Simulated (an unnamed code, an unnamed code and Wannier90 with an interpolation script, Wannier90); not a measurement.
# GaSb (F-43m): what limits a Wannier interpolation of GW, part 2 of 3

Wanted: errors and cost of interpolated bands of GaSb (F-43m) under coarser or faulty settings.

Wannier90 4.0.3; maximally localised Wannier functions from the overlaps of r2SCAN states (plane waves, PAW). Known limits of the many-body steps: not at the basis limit; mesh may overstate the screening; screening runs away on this mesh; no spin-orbit coupling; coarse k mesh.

So far. Step 2 (Wannier model on 12×12×12, by Wannier90): Near the gap the model misses directly solved bands by 2.8 meV r.m.s. and by 11 meV at most in the window tested. This tests the starting bands, not the corrections carried with them. Step 3 (Wannier model on 12×12×12, by the program's own …): Near the gap the model misses directly solved bands by 2.8 meV r.m.s. and by 11 meV at most in the window tested. This tests the starting bands, not the corrections carried with them.

The database entry behind the starting cell differs from later determinations by our own check (about 0.4 % long), so it need not match the best structure at ambient conditions.

## 4. Wannier model on 6×6×6, by Wannier90

This step: maximally localised Wannier functions from the overlaps of r2SCAN states (plane waves, PAW).

Contents of w.win:

```
num_iter = 1200
conv_tol = 1.0e-8
conv_window = 5
dis_num_iter = 4000
dis_conv_tol = 1.0e-8
dis_mix_ratio = 0.7
write_hr = true
use_ws_distance = false
num_print_cycles = 50
! dft wannier90 interface
! projections by site (counted from 0) and shell: 0 4S, 0 4P, 1 5P
! states of the run's bands (counted from 1): 1-24
num_bands = 24
num_wann  = 7
dis_win_min = 0.35
dis_win_max = 18.65
dis_froz_min = 0.35
dis_froz_max = 10.49
guiding_centres = true

begin unit_cell_cart
Ang
                      0.0                    3.059                    3.059
                    3.059                      0.0                    3.059
                    3.059                    3.059                      0.0
end unit_cell_cart

begin atoms_frac
Ga                       0.0                      0.0                      0.0
Sb                      0.75                     0.75                     0.75
end atoms_frac

mp_grid = 6 6 6

[... the mesh's points ...]
```

On the command line:

```console
$ OMP_NUM_THREADS=1 mpirun -n 8 wannier90.x w > wannier90.x.log
```

Numbers of over 12 decimals in the logs are rounded to 6 here.

What it wrote:

```text
[banner, memory and clock lines left out]
TEM
                                    ------

                              Lattice Vectors (Ang)
                    a_1     0.000000   3.059000   3.059000
                    a_2     3.059000   0.000000   3.059000
                    a_3     3.059000   3.059000   0.000000

                   Unit Cell Volume:      57.24907  (Ang^3)

                        Reciprocal-Space Vectors (Ang^-1)
                    b_1    -1.027000   1.027000   1.027000
                    b_2     1.027000  -1.027000   1.027000
                    b_3     1.027000   1.027000  -1.027000

 *----------------------------------------------------------------------------*
 |   Site       Fractional Coordinate          Cartesian Coordinate (Ang)     |
 +----------------------------------------------------------------------------+
 | ga   1   0.00000   0.00000   0.00000   |    0.00000   0.00000   0.00000    |
 | sb   1   0.75000   0.75000   0.75000   |    4.58850   4.58850   4.58850    |
 *----------------------------------------------------------------------------*
                                ------------
                                K-POINT GRID
                                ------------

             Grid size =  6 x  6 x  6      Total points =  216

 *---------------------------------- MAIN ------------------------------------*
 |  Number of Wannier Functions               :                 7             |
 |  Number of Objective Wannier Functions     :                 7             |
 |  Number of input Bloch states              :                24             |
 |  Output verbosity (1=low, 5=high)          :                 1             |
 |  Timing Level (1=low, 5=high)              :                 1             |
[...]
Sum of centres and spreads ( 13.765500, 13.765500, 13.765500 )    25.69089207

      1    -0.732E+00     0.6356597572       25.6908920695       0.11  <-- CONV
        O_D=      0.1231551 O_OD=      5.6874947 O_TOT=     25.6908921 <-- SPRD
 Delta: O_D= -0.5867231E-01 O_OD= -0.6730157E+00 O_TOT= -0.7316880E+00 <-- DLTA

             <<<     Delta < 1.000E-08  over  5 iterations     >>>
             <<< Wannierisation convergence criteria satisfied >>>

 Final State
[...]
WF centre and spread    6  (  4.588500,  4.588500,  4.588500 )     3.27132895
  WF centre and spread    7  (  4.588500,  4.588500,  4.588500 )     3.27132895
  Sum of centres and spreads ( 13.765500, 13.765500, 13.765500 )    25.42353365

         Spreads (Ang^2)       Omega I      =    19.880242326
        ================       Omega D      =     0.133105677
                               Omega OD     =     5.410185649
    Final Spread (Ang^2)       Omega Total  =    25.423533653

 Writing checkpoint file w.chk... done

 *---------------------------------------------------------------------------*
 |                               PLOTTING                                    |
 *---------------------------------------------------------------------------*

 All done: wannier90 exiting
```

This step gave:

```
gauge-invariant spread     : 19.88 Å²
diagonal spread            : 0.1331 Å²
off-diagonal spread        : 5.410 Å²
total spread               : 25.42 Å²
disentanglement steps      : 101
r.m.s. interpolation error : 0.01844 eV
r.m.s. error near the gap  : 0.02114 eV
```

Near the gap the model misses directly solved bands by 21.1 meV r.m.s. and by 107 meV at most in the window tested. This tests the starting bands, not the corrections carried with them.

Frozen up to 2.97 eV; above it the model need not follow the bands. The electronic bands at the labelled points (eV, zero at the valence-band top; v1 is the highest filled band, c1 the lowest empty one):

```
    point     v3     v2     v1    c1    c2    c3    c4
        Γ   0.00   0.00   0.00  0.47  3.02  3.02  3.02
  halfway  -4.08  -1.72  -1.72  1.48  3.06  5.83  5.83
        X  -7.03  -2.69  -2.69  1.13  1.49  9.31  9.31
  halfway  -6.97  -3.15  -2.58  1.40  2.30  8.50  8.64
        U  -6.82  -3.73  -2.28  1.68  4.39  7.15  7.26
jump to K  -6.82  -3.73  -2.28  1.68  4.39  7.15  7.26
  halfway  -4.54  -2.47  -0.74  2.24  4.07  4.98  5.27
        Γ   0.00   0.00   0.00  0.47  3.02  3.02  3.02
  halfway  -4.07  -0.73  -0.73  1.12  3.91  3.91  5.96
        L  -6.57  -1.21  -1.21  0.70  4.48  4.48  7.44
  halfway  -6.52  -3.18  -1.96  2.59  3.76  5.88  6.87
        W  -6.92  -3.50  -3.28  4.14  4.82  4.87  5.49
  halfway  -6.94  -3.11  -2.98  2.16  2.52  7.74  7.92
        X  -7.03  -2.69  -2.69  1.13  1.49  9.31  9.31
```

The same for Kohn-Sham, solved directly:

```csv
point,v3,v2,v1,c1,c2,c3,c4
Γ,0.00,0.00,0.00,0.47,2.99,2.99,2.99
X,-7.03,-2.69,-2.69,1.13,1.49,9.31,9.31
U,-6.84,-3.74,-2.29,1.65,4.21,7.11,7.27
K,-6.84,-3.74,-2.29,1.65,4.21,7.11,7.27
Γ,0.00,0.00,0.00,0.47,2.99,2.99,2.99
L,-6.57,-1.21,-1.21,0.70,4.03,4.03,6.94
W,-6.89,-3.47,-3.25,4.03,4.63,4.82,5.11
X,-7.03,-2.69,-2.69,1.13,1.49,9.31,9.31
```

The first set of electronic bands as a text plot (rows in eV, shown from -7.0 to 3.0 only):

```
    2.8 |+++    +                     ++               +    ++
    2.4 |        +     +     ++++                    ++      +
    2.0 |  ++     ++       ++    +++                +         +
    1.6 |    +++    +++++++         +                          ++
    1.1 | +     +++++++              +  ++++++     +           ++
    0.7 |                                     +++++
    0.3 |+                            ++
   -0.1 |**                       ********
   -0.5 | **                    **  *   * ***
   -1.0 |   *                  *     *       ***
   -1.4 |  * **              **   **     *      *****
   -1.8 |      *            *    *  *              * **
   -2.2 |       **       ***              *         *  *
   -2.6 |   *     *******       * **                 *  *      **
   -3.1 |    **        *       *           *          *  *  ***
   -3.5 |               **   **                        ******
   -3.9 |      *          ***    *          *
   -4.3 |
   -4.7 |       *               *            *
   -5.1 |                      *
   -5.6 |        *                            *
   -6.0 |                    **                *
   -6.4 |         **        *                   ********
   -6.8 |           ********                            *********
         Γ           X  U|K            Γ         L        W     X
```

## 5. A faulty Wannier input

w.win: that of step 4 with these lines changed.

```diff
@@ -17,3 +17,3 @@
 dis_froz_min = 0.35
-dis_froz_max = 10.49
+dis_froz_max = 18.15
 guiding_centres = true
```

What it wrote:

```text
[banner, memory and clock lines left out]
TEM
                                    ------

                              Lattice Vectors (Ang)
                    a_1     0.000000   3.059000   3.059000
                    a_2     3.059000   0.000000   3.059000
                    a_3     3.059000   3.059000   0.000000

                   Unit Cell Volume:      57.24907  (Ang^3)

                        Reciprocal-Space Vectors (Ang^-1)
                    b_1    -1.027000   1.027000   1.027000
                    b_2     1.027000  -1.027000   1.027000
                    b_3     1.027000   1.027000  -1.027000

 *----------------------------------------------------------------------------*
 |   Site       Fractional Coordinate          Cartesian Coordinate (Ang)     |
 +----------------------------------------------------------------------------+
 | ga   1   0.00000   0.00000   0.00000   |    0.00000   0.00000   0.00000    |
 | sb   1   0.75000   0.75000   0.75000   |    4.58850   4.58850   4.58850    |
 *----------------------------------------------------------------------------*
                                ------------
                                K-POINT GRID
                                ------------

             Grid size =  6 x  6 x  6      Total points =  216

 *---------------------------------- MAIN ------------------------------------*
 |  Number of Wannier Functions               :                 7             |
 |  Number of Objective Wannier Functions     :                 7             |
 |  Number of input Bloch states              :                24             |
 |  Output verbosity (1=low, 5=high)          :                 1             |
 |  Timing Level (1=low, 5=high)              :                 1             |
[...]
|             1         0.171167    0.171167   -0.171167     4.266500        |
 |             2         0.171167   -0.171167    0.171167     4.266500        |
 |             3        -0.171167    0.171167    0.171167     4.266500        |
[...]
|             7         0.171167   -0.171167   -0.171167     4.266500        |
 |             8        -0.171167   -0.171167   -0.171167     4.266500        |
[...]
|                           b_k Directions (Ang^-1)                          |
 |                           -----------------------                          |
 |            No.           x           y           z                         |
 |            ---        --------------------------------                     |
 |             1         0.171167    0.171167   -0.171167                     |
 |             2         0.171167   -0.171167    0.171167                     |
 |             3        -0.171167    0.171167    0.171167                     |
 |             4         0.171167    0.171167    0.171167                     |
[...]
Starting a new Wannier90 calculation ...

 Reading overlaps from w.mmn    : dft wannier90 interface

 Reading projections from w.amn : dft wannier90 interface

 *------------------------------- DISENTANGLE --------------------------------*
 +----------------------------------------------------------------------------+
 |                              Energy  Windows                               |
 |                              ---------------                               |
 |                   Outer:    0.35000  to   18.65000  (eV)                   |
 |                   Inner:    0.35000  to   18.15000  (eV)                   |
 +----------------------------------------------------------------------------+
 ERROR AT K-POINT    1 THERE ARE 13 BANDS INSIDE THE INNER WINDOW AND ONLY 7 TARGET BANDS
BANDS: (eV)   7.52552    7.52552    7.52552    7.99073   10.51559   10.51559   10.51559   13.88710   16.69695   16.69695
  17.66173   17.66173   17.66173
 Exiting.......
 dis_windows: More states in the frozen window than target WFs
 (rank: 0)
```

The run stopped with an error.

The program's words: ERROR AT K-POINT    1 THERE ARE 13 BANDS INSIDE THE INNER WINDOW AND ONLY 7 TARGET BANDS dis_windows: More states in the frozen window than target WFs thus causing the job to be terminated. The first process to do so was:

The fault put into this input: a frozen window with more states than functions.

## 6. G0W0: 6×6×6 mesh, 263 empty bands, screening to 160 eV

G0W0 replaces the xc potential by the self-energy, built once from these orbitals. Only a window of levels is corrected, while the sums run over the empty bands that the input names.

This step: G0W0 on r2SCAN, plane waves, PAW.

Contents of input.yaml:

```yaml
crystal:
  lattice:
    - [0.0, 3.059, 3.059]
    - [3.059, 0.0, 3.059]
    - [3.059, 3.059, 0.0]
  atoms:
    - { symbol: Ga, position: [0.0, 0.0, 0.0] }
    - { symbol: Sb, position: [0.75, 0.75, 0.75] }
kpoints:
  mp_grid: { grid: [6, 6, 6] }
hamiltonian:
  xc: r2scan
scf:
  occupations: { method: fixed }
gw:
  n_empty_bands: 263
  ecut_chi: 160.0
  qp_bands: [v3, c4]
  screening: { model: contour_deformation }
```

On the command line:

```console
$ dft run input.yaml --threads 12 --pin off --max-ram 22118MiB --backend cpu --events-out ev --progress --plain --runs-dir out
```

What it wrote:

```text
[...]
Crystal: 2 atoms, lattice volume = 57.249 Å³
Basis set: ecut = 500 eV, 1459 PW (Γ), exchange–correlation on 128×128×128 points (64 copies of the dense FFT grid, shifted against one another)
Bands: 18, of which v1, the nominal top of the filled ones, is band 14 counted from 1 (13 counted from 0)
Symmetry: 24 space group operations
[...]
k-points: 16 of 216 (time reversal used)
[...]
1    12      4.8308   -15.7706     1.2486   -14.2149  0.7329     4.5169     4.5236  root
[...]
15    15     10.3665    -7.9490    -4.0878   -11.9601  0.7483    10.2902    10.2899  root
    15    16     10.6466    -6.8117    -4.0722   -10.7096  0.7540    10.4736    10.4723  root
    15    17     14.0410    -6.9322    -5.1018   -11.8311  0.7250    13.8394    13.8382  root
    15    18     14.1028    -6.8786    -5.1321   -11.7905  0.7226    13.8839    13.8825  root
[key lines of the parts left out:]
SCF converged after 6 iterations
Free energy (F): -10289.838654 eV
Fermi energy:    7.525491 eV
```

It took 3.9 min on 12 threads; peak memory 2.9 GiB; 33 min of CPU time.

The G0W0 gap on the mesh is 0.844 eV.

(Part 2 of 3 ends here.)

[Paths, hosts, dates, memory and timing lines, banners, echoed tables and standing remarks are left out of the program output.]

[Logs are printed without paths, hosts, clocks, repeated set-up lines and the standing remarks that a program may print on its own settings, such as how far it seeks lower states.]

[Runs of the session that timed out or met a known fault of the program may be left out.]

[Hosts, paths, dates, database ids (printed as entryN), source tags and the programs' standing remarks are cut or masked in the printed files.]
